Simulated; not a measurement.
**Ta(100) + 2 layers W(100) / 4.0 Å vacuum / Ta(100): current against voltage**

How does Ta(100) + 2 layers W(100) / 4.0 Å vacuum / Ta(100) conduct as the bias rises, and where does the voltage fall?

Program: an electronic-structure code. Level of theory: plane-wave DFT, PBE, PAW files; density and current solved under bias between two reservoirs (Landauer), atoms on ideal sites. Results are calculated unless marked as measured.

## (1) The structure

The cell holds 32 atoms: 30 Ta and 2 W. Its edges and angles: a = 3.303 Å, b = 3.303 Å, c = 67.241 Å, α = 90.0°, β = 90.0°, γ = 90.0°. It derives from Ta and W. Regions: left lead, 17 atoms (15 Ta and 2 W); right lead, 15 atoms (15 Ta). Vacuum lies along c.

## (2) Current against voltage

The density is solved on a 6×6 mesh with one point along the slab's normal, since vacuum closes the cell; the transmission takes a finer 14×14 mesh, because tunnelling weighs small parts of the zone. The current is taken at 300 K, and the energy step of 0.036 eV resolves that Fermi function; the density is filled with the wider smearing of 0.1 eV, which the coarser mesh needs. The outer part of each lead acts as a reservoir. Both signs of the bias are run because the two electrodes differ.

The input, input.yaml:

```yaml
crystal:
  lattice:
    - [3.30256, 0.0, 0.0]
    - [0.0, 3.30256, 0.0]
    - [0.0, 0.0, 67.241189616]
  atoms:
    - { symbol: Ta, position: [0.0, 0.0, 0.1041028578] }
    - { symbol: Ta, position: [0.5, 0.5, 0.1286604245] }
    - { symbol: Ta, position: [0.0, 0.0, 0.1532179912] }
    - { symbol: Ta, position: [0.5, 0.5, 0.1777755579] }
    - { symbol: Ta, position: [0.0, 0.0, 0.2023331246] }
    - { symbol: Ta, position: [0.5, 0.5, 0.2268906914] }
    - { symbol: Ta, position: [0.0, 0.0, 0.2514482581] }
    - { symbol: Ta, position: [0.5, 0.5, 0.2760058248] }
    - { symbol: Ta, position: [0.0, 0.0, 0.3005633915] }
    - { symbol: Ta, position: [0.5, 0.5, 0.3251209582] }
    - { symbol: Ta, position: [0.0, 0.0, 0.3496785249] }
    - { symbol: Ta, position: [0.5, 0.5, 0.3742360917] }
    - { symbol: Ta, position: [0.0, 0.0, 0.3987936584] }
    - { symbol: Ta, position: [0.5, 0.5, 0.4233512251] }
    - { symbol: Ta, position: [0.0, 0.0, 0.4479087918] }
    - { symbol: W, position: [0.5, 0.5, 0.4709930037] }
    - { symbol: W, position: [0.0, 0.0, 0.4926038609] }
    - { symbol: Ta, position: [0.0, 0.0, 0.5520912082] }
    - { symbol: Ta, position: [0.5, 0.5, 0.5766487749] }
    - { symbol: Ta, position: [0.0, 0.0, 0.6012063416] }
    - { symbol: Ta, position: [0.5, 0.5, 0.6257639083] }
    - { symbol: Ta, position: [0.0, 0.0, 0.6503214751] }
    - { symbol: Ta, position: [0.5, 0.5, 0.6748790418] }
    - { symbol: Ta, position: [0.0, 0.0, 0.6994366085] }
    - { symbol: Ta, position: [0.5, 0.5, 0.7239941752] }
    - { symbol: Ta, position: [0.0, 0.0, 0.7485517419] }
    - { symbol: Ta, position: [0.5, 0.5, 0.7731093086] }
    - { symbol: Ta, position: [0.0, 0.0, 0.7976668754] }
    - { symbol: Ta, position: [0.5, 0.5, 0.8222244421] }
    - { symbol: Ta, position: [0.0, 0.0, 0.8467820088] }
    - { symbol: Ta, position: [0.5, 0.5, 0.8713395755] }
    - { symbol: Ta, position: [0.0, 0.0, 0.8958971422] }
kpoints:
  mp_grid: { grid: [6, 6, 1] }
hamiltonian:
  xc: pbe
scf:
  occupations: { method: fermi_dirac, width: 0.1 }
  max_iter: 80
output:
  current_voltage:
    leads: [[6, 8], [23, 25]]
    bias: [0.5, -0.5, 1.0, -1.0]
    kmesh: [14, 14]
    de: 0.036
    electrode_ends: [16, 17]
  write_potential: true
  write_density: true
  volumetric_format: npy
  elf: true
```

Launch:

```sh
> dft run input.yaml --threads 4 --pin off --max-ram 15360MiB --backend cpu --events-out ev --progress --plain --runs-dir out
```

Numbers of over 12 decimals in the logs are rounded to 6 here.

Log:

```text
Engine: dft, aarch64-unknown-linux-gnu
Pseudopotentials: kind: paw
Pseudopotential: Ta, paw, valence charge 13, recommended cutoff 420 eV (normal), Ta.paw
Pseudopotential: W, paw, valence charge 14, recommended cutoff 420 eV (normal), W.paw
Functional definition: PBE
  parameter kappa = 0.804
  parameter beta = 0.066725
  exchange = pbe_x(kappa = kappa, mu = beta*pi^2/3)
  correlation = pbe_c(beta = beta)
Crystal: 32 atoms, lattice volume = 733.393 Å³
Basis set: ecut = 420 eV, 14473 PW (Γ)
Bands: 251, of which v1, the nominal top of the filled ones, is band 209 counted from 1 (208 counted from 0)
Symmetry: 8 space group operations
Space group: P4mm (ITA 99), of the structure as read, at distance tolerance 9.0e-5 Å
k-points: 10 of 36
Non-local potential: Ta, projectors of the file, l = 0: 3, l = 1: 2, l = 2: 2, l = 3: 1
Non-local potential: W, projectors of the file, l = 0: 3, l = 1: 2, l = 2: 2, l = 3: 1
PAW form: soft (Blöchl's): semilocal exchange-correlation on the pseudo side does not see the compensation charge
PAW one-centre angular grid: Ta, 590 points (default); XC on 64 Gauss nodes
PAW one-centre angular grid: W, 590 points (default); XC on 64 Gauss nodes
Initial density: superposition of atomic densities (neutral atoms: chi_scale 0, normalization atom), corrected by the library's trained network
Initial wavefunctions: pseudopotential atomic-orbital guess
Functional: x = pbe(κ = 0.804, μ = 0.219515), c = pbe(β = 0.066725)
SCF iter   1: F=—  HF=-318731.941794 eV  |F-HF|=—  |Δ(HF+E_count)|=         —  Δρ=2.04e-2  dr2=7.45e2  ethr=1.77e-3  ⟨swp⟩=8.9  Hψ=11665  notcnv=0  defer=29
preconditioner: auto → LDOS  [metal: Δε(μ)=0.010 eV  Ē_g=4.016 eV  σ=0.100 eV  W_gap=0.02  n_scr=192 (ndim 8)  ℏωp=17.5 eV  f_vac=0.163  D(μ)=35.25/eV (n_scr^D=358)  β→1.0]
SCF iter   2: F=—  HF=-318730.427331 eV  |F-HF|=—  |Δ(HF+E_count)|=    1.51e0  Δρ=1.48e-2  dr2=1.31e2  ethr=1.77e-3  ⟨swp⟩=4.8  Hψ=4339  notcnv=0  defer=42
SCF iter   3: F=—  HF=-318729.934949 eV  |F-HF|=—  |Δ(HF+E_count)|=   4.92e-1  Δρ=1.70e-3  dr2=2.20e0  ethr=1.77e-3  ⟨swp⟩=3.9  Hψ=3491  notcnv=0  defer=42
SCF iter   4: F=—  HF=-318729.929527 eV  |F-HF|=—  |Δ(HF+E_count)|=   5.42e-3  Δρ=6.53e-4  dr2=8.87e-2  ethr=5.26e-4  ⟨swp⟩=2.0  Hψ=2816  notcnv=0  defer=30
SCF iter   5: F=—  HF=-318729.928611 eV  |F-HF|=—  |Δ(HF+E_count)|=   9.16e-4  Δρ=2.21e-4  dr2=1.28e-2  ethr=2.12e-5  ⟨swp⟩=2.0  Hψ=2842  notcnv=0  defer=29
SCF iter   6: F=—  HF=-318729.928482 eV  |F-HF|=—  |Δ(HF+E_count)|=   1.29e-4  Δρ=4.74e-5  dr2=2.66e-4  ethr=3.07e-6  ⟨swp⟩=2.0  Hψ=2899  notcnv=0  defer=29
SCF iter   7: F=—  HF=-318729.928486 eV  |F-HF|=—  |Δ(HF+E_count)|=   3.75e-6  Δρ=1.72e-5  dr2=3.95e-5  ethr=6.36e-8  ⟨swp⟩=2.9  Hψ=4093  notcnv=0  defer=27
SCF iter   8: F=—  HF=-318729.928890 eV  |F-HF|=—  |Δ(HF+E_count)|=   4.03e-4  Δρ=5.32e-6  dr2=8.54e-6  ethr=9.45e-9  ⟨swp⟩=2.1  Hψ=3253  notcnv=0  defer=27
SCF iter   9: F=—  HF=-318729.928890 eV  |F-HF|=—  |Δ(HF+E_count)|=   5.98e-8  Δρ=2.02e-6  dr2=7.61e-7  ethr=2.04e-9  ⟨swp⟩=1.9  Hψ=2789  notcnv=0  defer=27
SCF iter  10: F=-318729.928890 eV  HF=-318729.928890 eV  |F-HF|=2.16e-8  |Δ(HF+E_count)|=   5.70e-9  Δρ=5.90e-7  dr2=2.44e-8  ethr=2.39e-11  ⟨swp⟩=16.2  Hψ=8220  notcnv=0
SCF 1 converged in 10 iterations: F = -318729.928890 eV  dr2 = 2.44e-8
  greatest PAW one-centre occupation: 1.000 electrons in one spin orbital (limit 2), on the W atom at site 16 (counted from 0), in its partial waves of l = 0
bias +0 V, iteration  1: dr2 3.78e-1 eV, mean Fermi level 13.9701 eV
bias +0 V, iteration  2: dr2 3.23e-3 eV, mean Fermi level 13.9693 eV
bias +0 V, iteration  3: dr2 4.90e-4 eV, mean Fermi level 13.9701 eV
bias +0 V, iteration  4: dr2 2.21e-5 eV, mean Fermi level 13.9702 eV
bias +0 V, iteration  5: dr2 1.98e-6 eV, mean Fermi level 13.9703 eV
bias +0 V, iteration  6: dr2 1.94e-7 eV, mean Fermi level 13.9703 eV
bias +0 V, iteration  7: dr2 1.08e-8 eV, mean Fermi level 13.9703 eV
bias +0.5 V, iteration  1: dr2 1.37e3 eV, mean Fermi level 13.9867 eV
bias +0.5 V, iteration  2: dr2 1.04e2 eV, mean Fermi level 13.9595 eV
bias +0.5 V, iteration  3: dr2 8.66e-1 eV, mean Fermi level 13.9565 eV
bias +0.5 V, iteration  4: dr2 1.29e-2 eV, mean Fermi level 13.9560 eV
bias +0.5 V, iteration  5: dr2 1.42e-3 eV, mean Fermi level 13.9558 eV
bias +0.5 V, iteration  6: dr2 2.51e-4 eV, mean Fermi level 13.9556 eV
bias +0.5 V, iteration  7: dr2 1.29e-5 eV, mean Fermi level 13.9556 eV
bias +0.5 V, iteration  8: dr2 8.48e-7 eV, mean Fermi level 13.9555 eV
bias +0.5 V, iteration  9: dr2 6.80e-8 eV, mean Fermi level 13.9555 eV
bias -0.5 V, iteration  1: dr2 1.78e0 eV, mean Fermi level 13.9842 eV
bias -0.5 V, iteration  2: dr2 2.51e-1 eV, mean Fermi level 13.9828 eV
bias -0.5 V, iteration  3: dr2 2.95e-2 eV, mean Fermi level 13.9821 eV
bias -0.5 V, iteration  4: dr2 5.22e-4 eV, mean Fermi level 13.9819 eV
bias -0.5 V, iteration  5: dr2 1.15e-4 eV, mean Fermi level 13.9818 eV
bias -0.5 V, iteration  6: dr2 2.16e-5 eV, mean Fermi level 13.9817 eV
bias -0.5 V, iteration  7: dr2 1.60e-6 eV, mean Fermi level 13.9817 eV
bias -0.5 V, iteration  8: dr2 2.36e-7 eV, mean Fermi level 13.9817 eV
[...]
bias -1 V, iteration  5: dr2 8.00e-3 eV, mean Fermi level 13.9960 eV
bias -1 V, iteration  6: dr2 6.21e-4 eV, mean Fermi level 13.9960 eV
bias -1 V, iteration  7: dr2 3.18e-5 eV, mean Fermi level 13.9960 eV
bias -1 V, iteration  8: dr2 1.50e-5 eV, mean Fermi level 13.9960 eV
bias -1 V, iteration  9: dr2 5.28e-6 eV, mean Fermi level 13.9959 eV
bias -1 V, iteration 10: dr2 9.83e-7 eV, mean Fermi level 13.9959 eV
bias -1 V, iteration 11: dr2 1.60e-7 eV, mean Fermi level 13.9959 eV
bias -1 V, iteration 12: dr2 6.71e-9 eV, mean Fermi level 13.9959 eV
transmission: 163 of 1620 steps passed
transmission: 325 of 1620 steps passed
[...]
transmission: 1692 of 1692 steps passed
WARN: The output density's exchange-correlation potential varies sharply where the density is thin. Do not read a vacuum level from v_tot or v_xc, or from such a field of the output density. On a cell that repeats whose density bears no net charge and no dipole along the vacuum's axis use v_es (v_loc + v_h of the components); under efield.dipole_correction with no amplitude use v_es + v_field, which holds any externa [...]
SCF converged after 10 iterations
Free energy (F): -318729.928890 eV
Harris-Foulkes:  -318729.928890 eV  (|F-HF|=2.16e-8)
Internal energy: -318728.506002 eV  (E = F + TS)
E sigma→0 (E₀):  -318729.217446 eV
Entropy (-TS):   -1.422888 eV (-44.465 meV/atom)
Fermi energy:    13.964376 eV
--- Per-component energies (eV) ---
  E_band       = -5348.067579
  E_kinetic    = 11857.265370
  E_local      = -501657.409885  (includes V_loc(G=0)·N_el)
  E_nonlocal   = 448.167775
  E_hartree    = 247111.601334
  E_xc         = -7074.701459
  E_vxc        = -6581.739096  (∫ρ·V_xc dr)
  E_paw        = -269023.068102  (= ΣΔE_a)
  E_vpaw       = -3637.567991  (= ΣTr[D̂ρ^β])
  E_aug_tail   = 0.004321  (compensation charges beyond the density's cutoff)
  E_ewald      = 199609.634644
  E_smearing   = -1.422888  (= −TS)
  E_closure    = -0.000000  (closes the sum)
  Σ components = -318729.928890   (vs F -318729.928890, Δ=0.00e0)
--- Band table (eV; the first three rows and the last of 10) ---
  k-point 0: bands = [... 205 lower, 14.6977, 14.6977, 14.6992, 14.6992, 14.7168, 14.7168, 14.7314, 14.7385, ... 38 higher]
  k-point 1: bands = [... 205 lower, 14.3152, 14.3332, 14.3849, 14.3996, 14.4396, 14.5484, 14.5815, 14.6188, ... 38 higher]
  k-point 2: bands = [... 205 lower, 14.0564, 14.0786, 14.1426, 14.1698, 14.1979, 14.2098, 14.2177, 14.2487, ... 38 higher]
  k-point 9: bands = [... 205 lower, 13.9256, 14.0927, 14.0927, 14.4334, 14.4334, 14.5722, 14.5722, 14.9384, ... 38 higher]
--- Current–voltage curve ---
  leads      : [6, 8] from 7.00 to 30.12 and [23, 25] from 37.12 to 60.24 Å, reservoirs outside 21.71 and 45.53
  electrodes : end at 33.12 and 37.12 Å
  density    : 381 bands, filled at a thermal energy of 1.000e-1 eV; current at 300 K
  bias (V)   current (A)   every other point   every other energy   edges, levels   drop (V)   electrons moved   misfit (meV)   iterations
        +0      0.0000e0            0.0000e0             0.0000e0        0.0000e0     +0.000            0.00e0           66.8   7
      +0.5     1.4838e-5           1.3634e-5            1.4860e-5       3.6728e-8     +0.444           5.32e-3           70.5   9
      -0.5    -1.3600e-5          -1.4022e-5           -1.3616e-5       3.0362e-8     -0.431          -1.79e-3           77.6   9
        +1     1.6888e-5           1.1130e-5            1.6889e-5       1.4937e-7     +0.930           3.90e-3           70.8   12
        -1    -1.6311e-5          -1.6501e-5           -1.6303e-5       1.6141e-7     -0.907          -4.90e-3          118.5   12
  At 0 V the conductance is 3.6189e-5 S, 3.3180e14 S/m².
```

Run time: 35 min. Hardware: 4 threads of Arm Neoverse V2, shared host; peak memory 6.7 GiB.

This step gave:

| Quantity | Value |
| --- | --- |
| free energy | -318729.9289 eV |
| energy at zero smearing | -318729.2174 eV |
| Fermi energy | 13.96 eV |
| conductance at 0 V | 3.32e14 S/m² |
| conductance at 0 V per cell | 0.4671 G₀ |
| current at 0.5 V | 1.48e-5 A |
| voltage drop at 0.5 V | 0.4443 V |
| current at -0.5 V | -1.36e-5 A |
| voltage drop at -0.5 V | -0.4307 V |
| current at 1 V | 1.69e-5 A |
| voltage drop at 1 V | 0.9296 V |
| current at -1 V | -1.63e-5 A |
| voltage drop at -1 V | -0.9066 V |
| cell area | 10.91 Å² |
| I/V at the lowest positive bias, per cell | 0.3830 G₀ |

Cell area 10.907 Å². Table of current through one cell, I by bias:

| bias (V) | current through one cell, I (μA) |
| --- | --- |
| -1.000 | -16.3 |
| -0.500 | -13.6 |
| 0.000 | 0 |
| 0.500 | 14.8 |
| 1.000 | 16.9 |

Curves for up to five of the biases; the window between the two Fermi levels is ±V/2. Table of transmission per spin, zone mean by energy, zero at the mean Fermi level; read off at these points:

| energy (eV) | 0 V | 0.5 V | -0.5 V | 1 V | -1 V |
| --- | --- | --- | --- | --- | --- |
| -0.792 | - | - | - | 0.157 | 0.198 |
| -0.720 | - | - | - | 0.174 | 0.222 |
| -0.648 | - | - | - | 0.171 | 0.221 |
| -0.540 | - | 0.226 | 0.200 | 0.157 | 0.201 |
| -0.468 | - | 0.215 | 0.214 | 0.181 | 0.208 |
| -0.396 | - | 0.191 | 0.266 | 0.154 | 0.170 |
| -0.324 | - | 0.260 | 0.291 | 0.178 | 0.174 |
| -0.252 | 0.444 | 0.327 | 0.317 | 0.229 | 0.225 |
| -0.180 | 0.502 | 0.300 | 0.280 | 0.202 | 0.258 |
| -0.144 | 0.486 | 0.278 | 0.336 | 0.178 | 0.246 |
| -0.072 | 0.474 | 0.429 | 0.391 | 0.188 | 0.187 |
| 0.000 | 0.479 | 0.464 | 0.413 | 0.249 | 0.210 |
| 0.072 | 0.448 | 0.419 | 0.401 | 0.181 | 0.186 |
| 0.144 | 0.428 | 0.407 | 0.334 | 0.328 | 0.234 |
| 0.252 | 0.379 | 0.341 | 0.304 | 0.291 | 0.241 |
| 0.324 | - | 0.310 | 0.219 | 0.259 | 0.225 |
| 0.396 | - | 0.249 | 0.197 | 0.221 | 0.194 |
| 0.468 | - | 0.246 | 0.192 | 0.190 | 0.181 |
| 0.540 | - | 0.271 | 0.177 | 0.202 | 0.174 |
| 0.648 | - | - | - | 0.209 | 0.124 |
| 0.720 | - | - | - | 0.184 | 0.0792 |
| 0.792 | - | - | - | 0.174 | 0.117 |

Open channels of the leads at 0 V, zone mean against energy, zero at the Fermi level:

| energy (eV) | channels left | channels right |
| --- | --- | --- |
| -0.288 | 3.24 | 3.24 |
| -0.252 | 3.16 | 3.24 |
| -0.216 | 3.08 | 3.08 |
| -0.180 | 2.93 | 2.95 |
| -0.144 | 2.87 | 2.87 |
| -0.108 | 2.69 | 2.69 |
| -0.072 | 2.48 | 2.57 |
| -0.036 | 2.48 | 2.48 |
| 0.000 | 2.48 | 2.48 |
| 0.036 | 2.30 | 2.32 |
| 0.072 | 2.32 | 2.32 |
| 0.108 | 2.30 | 2.30 |
| 0.144 | 2.26 | 2.26 |
| 0.180 | 2.26 | 2.26 |
| 0.216 | 2.18 | 2.22 |
| 0.252 | 2.14 | 2.14 |
| 0.288 | 2.10 | 2.10 |

The Hartree potential energy less that at 0 V, planar mean (0.5 V) oscillates, so the rows of the table below give means over windows of 5 Å about each position, cut where the curve ends. Its maxima inside the range that stand out by 2 % of the span (Å: eV): 5.7: 0.241, 23.1: 0.213, 28.6: 0.202, 33.4: 0.178, 38.8: -0.162, 43.9: -0.229. Its minima: 21.9: 0.201, 27.6: 0.186, 31.7: 0.141, 38.0: -0.177, 42.4: -0.249, 61.4: -0.271.

Table of Hartree potential energy less that at 0 V, planar mean by z; means over each step:

| z (Å) | 0.5 V (eV) | -0.5 V (eV) | 1 V (eV) | -1 V (eV) |
| --- | --- | --- | --- | --- |
| 5 | 0.208 | -0.212 | 0.411 | -0.419 |
| 10 | 0.235 | -0.238 | 0.464 | -0.474 |
| 15 | 0.230 | -0.233 | 0.457 | -0.467 |
| 20 | 0.212 | -0.221 | 0.436 | -0.454 |
| 25 | 0.202 | -0.214 | 0.419 | -0.444 |
| 30 | 0.173 | -0.174 | 0.360 | -0.378 |
| 35 | 0.0763 | 0.0127 | 0.190 | 0.0198 |
| 40 | -0.206 | 0.194 | -0.420 | 0.389 |
| 45 | -0.238 | 0.214 | -0.503 | 0.459 |
| 50 | -0.255 | 0.247 | -0.525 | 0.506 |
| 55 | -0.264 | 0.261 | -0.535 | 0.525 |
| 60 | -0.266 | 0.262 | -0.537 | 0.527 |
| 65 | -0.140 | 0.136 | -0.283 | 0.276 |

Valence density in the ca plane at fractional y = 0.000, with atoms of Ta and W within 0.2 Å of it. It is the smooth field of the valence electrons, not physical close to the nuclei.

Values in e/Å³, 5 rows by 16 columns, each cell a mean:
```
2.9 2.0 0.2 1.8 3.0 0.3 0.8 3.5 0.8 0.9 4.0 0.8 0.1 0.7 3.5 0.8
0.5 0.4 0.2 0.4 0.5 0.2 0.3 0.6 0.3 0.3 0.6 0.1 0.0 0.1 0.6 0.3
0.2 0.2 0.2 0.2 0.2 0.2 0.2 0.2 0.2 0.3 0.2 0.1 0.0 0.1 0.2 0.2
1.0 0.7 0.2 0.6 1.0 0.3 0.4 1.2 0.4 0.4 1.3 0.2 0.0 0.2 1.2 0.4
3.3 2.4 0.2 2.3 3.4 0.4 1.1 4.0 1.0 1.1 4.6 1.1 0.1 1.0 4.0 1.1
```
Columns run along c (16.0 Å, from fractional 0.34 to 0.58 of the cell), rows up along a (3.3 Å). Atoms in or near the plane, at fractional coordinates: Ta at (0.35, 0.00), Ta at (0.40, 0.00), Ta at (0.45, 0.00), W at (0.49, 0.00), Ta at (0.55, 0.00).

ELF in the ca plane at fractional y = 0.000, with atoms of Ta and W within 0.2 Å of it. It is the smooth field of the valence electrons, not physical close to the nuclei.

Values, 5 rows by 16 columns, each cell a mean:
```
0.54 0.47 0.37 0.45 0.55 0.34 0.36 0.57 0.35 0.39 0.56 0.33 0.26 0.33 0.58 0.39
0.28 0.32 0.49 0.32 0.28 0.47 0.41 0.26 0.36 0.40 0.28 0.19 0.22 0.16 0.31 0.43
0.39 0.45 0.45 0.46 0.39 0.48 0.51 0.35 0.44 0.42 0.37 0.25 0.21 0.20 0.39 0.53
0.34 0.32 0.48 0.32 0.35 0.44 0.37 0.37 0.34 0.38 0.37 0.20 0.24 0.18 0.41 0.39
0.49 0.47 0.32 0.46 0.49 0.31 0.37 0.47 0.36 0.41 0.47 0.37 0.27 0.39 0.47 0.41
```
Columns run along c (16.0 Å, from fractional 0.34 to 0.58 of the cell), rows up along a (3.3 Å). Atoms in or near the plane, at fractional coordinates: Ta at (0.35, 0.00), Ta at (0.40, 0.00), Ta at (0.45, 0.00), W at (0.49, 0.00), Ta at (0.55, 0.00).

Electrostatic potential energy in the ca plane at fractional y = 0.000, with atoms of Ta and W within 0.2 Å of it. With pseudopotentials it is smooth inside the atoms' cores, unlike the true potential.

Ten even steps from '0' (-61 eV) to '9' (17 eV), each cell a mean:
```
51026899851015899852015899620137999986300479
75457999975457999975457899853468999998544689
88789999998789999998788999987789999999877899
99999999999999999999999999999999999999999999
99999999999999999999999999999999999999999999
98899999999899999999889999998899999999988999
86668999986668999986668999875578999998766799
63136899863136899863136899731247999997412579
40015899850015899851004898620026999986200379
```
Columns run along c (16.0 Å, from fractional 0.34 to 0.58 of the cell; values clipped at the 3rd and 97th percentile), rows up along a (3.3 Å). Atoms in or near the plane, at fractional coordinates: Ta at (0.35, 0.00), Ta at (0.40, 0.00), Ta at (0.45, 0.00), W at (0.49, 0.00), Ta at (0.55, 0.00).

The biased cycles converged, and the potential of a lead differs from one period to the next by at most 118 meV, more than the few hundredths of an eV wanted.

By hand: at 1 V the transmission averages 0.220 per spin between −V/2 and V/2, so I ≈ G0 T V = 7.748×10⁻⁵ S × 0.220 × 1 V = 1.7e-5 A, against 1.7e-5 A from the program's sum.

## (3) Differences of the sweep

This step: plane-wave DFT, PBE, PAW files; density and current solved under bias between two reservoirs (Landauer), differences of the sweep.

The dI/dV by differences by bias:

| bias (V) | dI/dV by differences (G0 a cell) |
| --- | --- |
| -0.750 | 0.0700 |
| -0.250 | 0.351 |
| 0.250 | 0.383 |
| 0.750 | 0.0529 |

Rectification, by row:

| \|V\| (V) | I(+V) / \|I(-V)\| |
| --- | --- |
| 0.5 | 1.091 |
| 1 | 1.035 |

## (4) What came out

```
conductance at 0 V        : 3.3e14 S/m²
current density at -1 V   : -1.50e14 A/m²
current density at -0.5 V : -1.25e14 A/m²
current density at 0.5 V  : 1.36e14 A/m²
current density at 1 V    : 1.55e14 A/m²
voltage drop at 1 V       : 0.930 V
```

What this shows: The junction passes 1.5e14 A/m² at 1 V and has a conductance of 3.3e14 S/m² at 0 V. With 0.47 G0 per surface cell the junction passes 19 % of the leads' 2.5 channels, far from deep tunnelling. 93.0 % of the bias falls between the cuts in the two leads at 1 V, the rest at the reservoirs. From 0.5 to 1 V in size, I/V changes by a factor of 0.57 on the positive branch (sublinear) and 0.60 on the negative one (sublinear). The leads' potential fails to repeat by up to 118 meV, more than the few hundredths of an eV wanted. On every other k-point the current differs by up to 34 % (at 1 V), so the mesh isn't converged. Spin-orbit coupling is left out, which matters for Ta and W. W(100) is stretched by 4.4 % in plane to fit Ta(100), at its own atomic volume.

[Logs are printed without paths, hosts, clocks, repeated set-up lines and the standing remarks that a program may print on its own settings, such as how far it seeks lower states.]

[Hosts, paths, dates, database ids (printed as entryN), source tags and the programs' standing remarks are cut or masked in the printed files.]
